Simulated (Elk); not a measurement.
## MnSe: is a spiral lower than the collinear state?

Wanted: E(q) for MnSe and its minimum, and the cost of two ways to get it.

Calculated with Elk 11.2.3 (patched build); LDA (Perdew-Wang) with U = 4.00 eV on Mn d; all-electron APW+lo, Dirac cores, scalar-relativistic bands.

The database entry behind the starting cell is an old determination (1938), so it need not match the best structure at ambient conditions.

### 1. The structure

It takes space group F-43m (No. 216, cubic). The conventional cell has a = 5.820 Å, b = 5.820 Å, c = 5.820 Å, α = 90.00°, β = 90.00°, γ = 90.00°. Nearest to Mn lie 4 Se at 2.52 Å. Nearest to Se lie 4 Mn at 2.52 Å. Farther neighbours and most contacts between anions are not listed.

### 2. Reference state

The energies of all spirals count from this run, made with the same spinor basis and mesh so that errors cancel. A Hubbard U of customary size acts on the open shell; it was not fitted to this crystal.

The moments start as ferro +, in the xy plane (a flat spiral, cone angle 90°).

The last three numbers of an atom's line are a seed field in its sphere. It points against the wanted moment and shrinks by the factor reducebf each loop.

File elk.in:

```
tasks
  0
  33
  73

xctype
  3

rgkmax
  7.0

nempty
  12

swidth
  0.002

reducebf
  0.6

epsengy
  1e-06

maxscl
  100

lmaxi
  3

spinsprl
  .true.

spinpol
  .true.

vqlss
  0.000000 0.000000 0.000000

sppath
  './'

avec
  0.00000000000 5.49910302266 5.49910302266
  5.49910302266 0.00000000000 5.49910302266
  5.49910302266 5.49910302266 0.00000000000

atoms
  2
  'Mn.in'
  1
  0.0000000000 0.0000000000 0.0000000000   -0.337500 0.000000 0.000000
  'Se.in'
  1
  0.2500000000 0.2500000000 0.2500000000   0.000000 0.000000 0.000000

ngridk
  8 8 8

dft+u
  1 1
  1 2 0.146997 0.000000

plot3d
  0 0 0
  1 0 0
  0 1 0
  0 0 1
  21 21 21
```

On the command line:

```
OMP_NUM_THREADS=2 elk
```

Numbers of over 12 decimals in the logs are rounded to 6 here.

The log of the run:

```text
Warning(gndstate): forces or DFT+U at lmaxo under 8 : 6
  [figures from our tests cut]: type lmaxo 8 and lmaxapw 10

--- INFO.OUT ---
┌─────────────────────────┐
│ Elk code version 11.2.3 │
└─────────────────────────┘

All units are atomic (Hartree, Bohr, etc.)

┌─────────────────────────────────────────────────┐
│ Ground-state run starting from atomic densities │
└─────────────────────────────────────────────────┘

Lattice vectors :
   0.000000000       5.499103023       5.499103023
   5.499103023       0.000000000       5.499103023
   5.499103023       5.499103023       0.000000000

Reciprocal lattice vectors :
 -0.5712918344      0.5712918344      0.5712918344
  0.5712918344     -0.5712918344      0.5712918344
  0.5712918344      0.5712918344     -0.5712918344

Unit cell volume      :    332.5872252
Brillouin zone volume :   0.7458200276

Muffin-tin inner radius fraction :   0.1000000000E-01

Nuclei treated as point charges

Species : 1 (Mn)
 parameters loaded from : Mn.in
 name : manganese
 nuclear charge    :   -25.00000000
 electronic charge :    25.00000000
 atomic mass :    100145.9370
 muffin-tin radius :    2.356181458
 number of radial points in muffin-tin :    497
 inner part over the whole radius :   0.9852001412E-02
 number on inner part of muffin-tin    :    350
 approximate nuclear radius :   0.7074591925E-04
 number of mesh points to nuclear radius :    166
 atomic positions (lattice), magnetic fields (Cartesian) :
  1 :   0.00000000  0.00000000  0.00000000   -0.33750000  0.00000000  0.00000000

Species : 2 (Se)
 parameters loaded from : Se.in
 name : selenium
 nuclear charge    :   -34.00000000
 electronic charge :    34.00000000
 atomic mass :    143935.2749
 muffin-tin radius :    2.356181458
 number of radial points in muffin-tin :    497
 inner part over the whole radius :   0.9716726607E-02
 number on inner part of muffin-tin    :    351
 approximate nuclear radius :   0.7785908700E-04
 number of mesh points to nuclear radius :    172
 atomic positions (lattice), magnetic fields (Cartesian) :
  1 :   0.25000000  0.25000000  0.25000000    0.00000000  0.00000000  0.00000000

Total number of atoms per unit cell :    2
Total muffin-tin volume :    109.5834090
 ratio of muffin-tin to unit cell volume :   0.3294877276

Spin treatment :
 spin-polarised
 global magnetic field (Cartesian) :    0.000000000       0.000000000       0.000000000
 non-collinear magnetisation
 spin-spiral state assumed
  q-vector (lattice)   :    0.000000000       0.000000000       0.000000000
  q-vector (Cartesian) :    0.000000000       0.000000000       0.000000000
  q-vector length      :    0.000000000

Number of Bravais lattice symmetries :   48
Number of crystal symmetries         :   24
Crystal has no inversion symmetry
Complex Hermitian eigensolver will be used

k-point grid :      8     8     8
k-point offset :    0.000000000       0.000000000       0.000000000
k-point set is reduced with full crystal symmetry group
Total number of k-points :       43

Muffin-tin radius times maximum |G+k| :    7.000000000
 using average radius
Maximum |G+k| for APW functions       :    2.970908703
Maximum (1/2)|G+k|²                   :    4.413149262
Maximum |G| for potential and density :    12.00000000
Constant for pseudocharge density :    7
 order of it for each species :   14  14
 order of it for pair densities of each species (exact exchange by exxq0 0: 14) :   10  10
Radial integration step length :    1

G-vector grid sizes :     30    30    30
Number of G-vectors :     9721

Maximum angular momentum used for
 APW functions            :    8
 outer part of muffin-tin :    6
 inner part of muffin-tin :    3

Total nuclear charge    :   -59.00000000
Total core charge       :    28.00000000
Total valence charge    :    31.00000000
Total excess charge     :    0.000000000
Total electronic charge :    59.00000000

Effective Wigner radius, rₛ :    1.104048912

Number of empty states         :     24
Total number of valence states :     80
Total number of core states    :     28

Third-order local-orbitals added for an l without core states : T
Total number of local-orbitals :     43

Exchange-correlation functional :      3     0     0
 Perdew-Wang/Ceperley-Alder, Phys. Rev. B 45, 13244 (1992)
 gradient requirement :    0
 local density approximation (LDA)

DFT+U calculation
 fully localised limit (FLL)
 see Phys. Rev. B 52, R5467 (1995)
 species : 1 (Mn), l = 2, U =   0.14699700, J =   0.00000000

Smearing type :    3
 Fermi-Dirac
Smearing width :   0.2000000000E-02
Effective electronic temperature (K) :    631.5500496

Mixing type :    3
 Broyden mixing, J. Phys. A: Math. Gen. 17, L317 (1984)

Kohn-Sham potential initialised from atomic data

┌──────────────────────────────┐
│ Self-consistent loop started │
└──────────────────────────────┘

┌─────────────────┐
│ Loop number : 1 │
└─────────────────┘

Energies :
 Fermi                       :     0.19493781216573E-01
 sum of occupied eigenvalues :     -2088.5129952469
 electron kinetic            :      3655.4308851893
 core electron kinetic       :      3325.6929337225
 Coulomb                     :     -7104.1129959812
 Coulomb potential           :     -5556.1045216123
 nuclear-nuclear             :     -433.20385458381
 electron-nuclear            :     -7795.1913231614
 Hartree                     :      1124.2821817640
 Madelung                    :     -4326.0607351750
 xc potential                :     -187.68184799182
 xc effective B-field        :    -0.200064
 external B-field            :      0.000000
 exchange                    :     -129.98477109354
 correlation                 :     -5.180628
 DFT+U                       :     0.290184
 electron entropic           :    -0.15214106458792E-02
 total energy                :     -3583.5588467536
 (external B-field energy excluded from total)

Density of states at Fermi energy :    115.3010845
 (states/Hartree/unit cell)

Estimated indirect band gap :   0.3444339845E-03
 from k-point 10 to k-point 16
Estimated direct band gap   :   0.6172787541E-03
 at k-point 37

Charges :
 core                        :    28.00000000
 valence                     :    31.00000000
 interstitial                :    2.849316383
 muffin-tins (core leakage)
  species : 1 (Mn)
   atom 1                    :    23.83963619     ( -0.3578775038E-05)
  species : 2 (Se)
   atom 1                    :    32.31104742     (  0.7517375327E-04)
 total in muffin-tins        :    56.15068362
 total calculated charge     :    59.00009382
 total charge                :    59.00000000
 error                       :   0.9381891883E-04

Moments :
 interstitial                :   0.2512892215      0.4474375584E-09 -0.3025270408E-09
 muffin-tins
  species : 1 (Mn)
   atom 1                    :    3.385478278      0.4873366473E-09 -0.1448164546E-10
  species : 2 (Se)
   atom 1                    :   0.3913240302E-01  0.2841389684E-09 -0.1345397407E-10
 total in muffin-tins        :    3.424610681      0.7714756157E-09 -0.2793561953E-10
 total moment                :    3.675899903      0.1218913174E-08 -0.3304626604E-09

┌─────────────────┐
│ Loop number : 2 │
└─────────────────┘

Energies :
 Fermi                       :     0.38815464565605E-01
 sum of occupied eigenvalues :     -2088.6530366242
 electron kinetic            :      3655.2708235766
 core electron kinetic       :      3325.7222512639
 Coulomb                     :     -7104.1428008398
 Coulomb potential           :     -5556.1888181317
 nuclear-nuclear             :     -433.20385458381
 electron-nuclear            :     -7795.1140629920
 Hartree                     :      1124.1751167360
 Madelung                    :     -4326.0483917739
 xc potential                :     -187.52859035984
 xc effective B-field        :    -0.338789
 external B-field            :      0.000000
 exchange                    :     -130.02094796011
 correlation                 :     -5.166267
 DFT+U                       :     0.320730
 electron entropic           :    -0.29896682049178E-03
 total energy                :     -3583.7387609685
 (external B-field energy excluded from total)

Density of states at Fermi energy :    22.80459445
 (states/Hartree/unit cell)

Estimated indirect band gap :   0.6386729043E-02
 from k-point 9 to k-point 15
Estimated direct band gap   :   0.2130342473E-01
 at k-point 15

Charges :
 core                        :    28.00000000
 valence                     :    31.00000000
 interstitial                :    2.845985464
 muffin-tins (core leakage)
  species : 1 (Mn)
   atom 1                    :    23.56748624     ( -0.3578774436E-05)
  species : 2 (Se)
   atom 1                    :    32.58652830     (  0.7513460310E-04)
 total in muffin-tins        :    56.15401454
 total calculated charge     :    59.00015279
 total charge                :    59.00000000
 error                       :   0.1527945347E-03

Moments :
 interstitial                :   0.3813126414     -0.2584766018E-07  0.2061377567E-07
 muffin-tins
  species : 1 (Mn)
   atom 1                    :    4.362432811     -0.2047465502E-09 -0.1479014372E-07
  species : 2 (Se)
   atom 1                    :   0.1698974905      0.1004533517E-07  0.7390808453E-08
 total in muffin-tins        :    4.532330302      0.9840588622E-08 -0.7399335264E-08
 total moment                :    4.913642943     -0.1600707156E-07  0.1321444040E-07

RMS change in Kohn-Sham potential (target) :   0.2595350180     (  0.1000000000E-05)
Absolute change in total energy (target)   :   0.1799142149     (  0.1000000000E-05)

[... loops 3 to 24 left out ...]

┌──────────────────┐
│ Loop number : 25 │
└──────────────────┘

Energies :
 Fermi                       :     0.154072
 sum of occupied eigenvalues :     -2082.3097276744
 electron kinetic            :      3654.4319718095
 core electron kinetic       :      3326.0527040710
 Coulomb                     :     -7103.2594935674
 Coulomb potential           :     -5557.8681144391
 nuclear-nuclear             :     -433.20385458381
 electron-nuclear            :     -7791.6381672871
 Hartree                     :      1121.5825283034
 Madelung                    :     -4324.3254363479
 xc potential                :     -178.50948435802
 xc effective B-field        :    -0.364100
 external B-field            :      0.000000
 exchange                    :     -129.90543247869
 correlation                 :     -5.157903
 DFT+U                       :     0.320692
 electron entropic           :    -0.40200726998213E-06
 total energy                :     -3583.5701651903
 (external B-field energy excluded from total)

Density of states at Fermi energy :   0.1160877093E-01
 (states/Hartree/unit cell)

Estimated indirect band gap :   0.2679530488E-01
 from k-point 1 to k-point 27
Estimated direct band gap   :   0.2697238001E-01
 at k-point 1

Charges :
 core                        :    28.00000000
 valence                     :    31.00000000
 interstitial                :    3.009719186
 muffin-tins (core leakage)
  species : 1 (Mn)
   atom 1                    :    23.46854901     ( -0.3578775010E-05)
  species : 2 (Se)
   atom 1                    :    32.52173180     (  0.7436280701E-04)
 total in muffin-tins        :    55.99028081
 total calculated charge     :    59.00011904
 total charge                :    59.00000000
 error                       :   0.1190382534E-03

Moments :
 interstitial                :   0.3946125535     -0.1117069326E-04 -0.5408699243E-07
 muffin-tins
  species : 1 (Mn)
   atom 1                    :    4.538025671     -0.6220957829E-04 -0.1882123329E-04
  species : 2 (Se)
   atom 1                    :   0.6708072045E-01  0.1627678045E-05 -0.6892634066E-06
 total in muffin-tins        :    4.605106391     -0.6058190024E-04 -0.1951049670E-04
 total moment                :    4.999718945     -0.7175259350E-04 -0.1956458369E-04

RMS change in Kohn-Sham potential (target) :   0.9077092926E-07 (  0.1000000000E-05)
Absolute change in total energy (target)   :   0.4326361704E-06 (  0.1000000000E-05)

Convergence targets achieved

┌──────────────────┐
│ Loop number : 26 │
└──────────────────┘

Energies :
 Fermi                       :     0.154073
 sum of occupied eigenvalues :     -2082.3097252011
 electron kinetic            :      3654.4319803236
 core electron kinetic       :      3326.0527057738
 Coulomb                     :     -7103.2594996760
 Coulomb potential           :     -5557.8681209462
 nuclear-nuclear             :     -433.20385458381
 electron-nuclear            :     -7791.6381726077
 Hartree                     :      1121.5825275155
 Madelung                    :     -4324.3254392029
 xc potential                :     -178.50948372992
 xc effective B-field        :    -0.364101
 external B-field            :      0.000000
 exchange                    :     -129.90543273004
 correlation                 :     -5.157903
 DFT+U                       :     0.320692
 electron entropic           :    -0.40202667885152E-06
 total energy                :     -3583.5701629801
 (external B-field energy excluded from total)

Density of states at Fermi energy :   0.1160940772E-01
 (states/Hartree/unit cell)

Estimated indirect band gap :   0.2679505844E-01
 from k-point 1 to k-point 27
Estimated direct band gap   :   0.2697226887E-01
 at k-point 1

Charges :
 core                        :    28.00000000
 valence                     :    31.00000000
 interstitial                :    3.009719868
 muffin-tins (core leakage)
  species : 1 (Mn)
   atom 1                    :    23.46854854     ( -0.3578774601E-05)
  species : 2 (Se)
   atom 1                    :    32.52173159     (  0.7436281645E-04)
 total in muffin-tins        :    55.99028013
 total calculated charge     :    59.00011904
 total charge                :    59.00000000
 error                       :   0.1190381230E-03

Moments :
 interstitial                :   0.3946129435     -0.1164027923E-04 -0.5316211981E-07
 muffin-tins
  species : 1 (Mn)
   atom 1                    :    4.538027309     -0.6761264254E-04 -0.1879545382E-04
  species : 2 (Se)
   atom 1                    :   0.6707869128E-01  0.1550941302E-05 -0.6907983971E-06
 total in muffin-tins        :    4.605106000     -0.6606170124E-04 -0.1948625222E-04
 total moment                :    4.999718944     -0.7770198046E-04 -0.1953941434E-04

┌──────────────────────────────┐
│ Self-consistent loop stopped │
└──────────────────────────────┘

Warning : forces or DFT+U at lmaxo under 8 : 6

Wrote STATE.OUT
```

Wall time 56 s (2 threads of AMD EPYC 9R45, shared host); peak memory 0.14 GiB; 1.8 min of CPU time.

Read from the output:

```yaml
density_of_states_at_the_fermi_level: 4.27e-4 states/eV/cell
moment_between_the_spheres: 0.3946, 0, 0 μB
magnetization: 5.000, 0, 0 μB
final_state: ferromagnetic
largest_moment: 4.538 μB
```

After 26 cycles the largest moment stands at 4.54 μB.

[end of part 1 of 2]

[Logs and program files are shortened in this print: banners, set-up blocks, solver, clock and traceback lines can be left out without a mark of their own.]

[Logs are printed without paths, hosts, clocks, repeated set-up lines and the standing remarks that a program may print on its own settings, such as how far it seeks lower states.]

[Hosts, paths, dates, database ids (printed as entryN), source tags and the programs' standing remarks are cut or masked in the printed files.]

[Where a cell is said to come from a database of computed structures, the database is the Materials Project.]
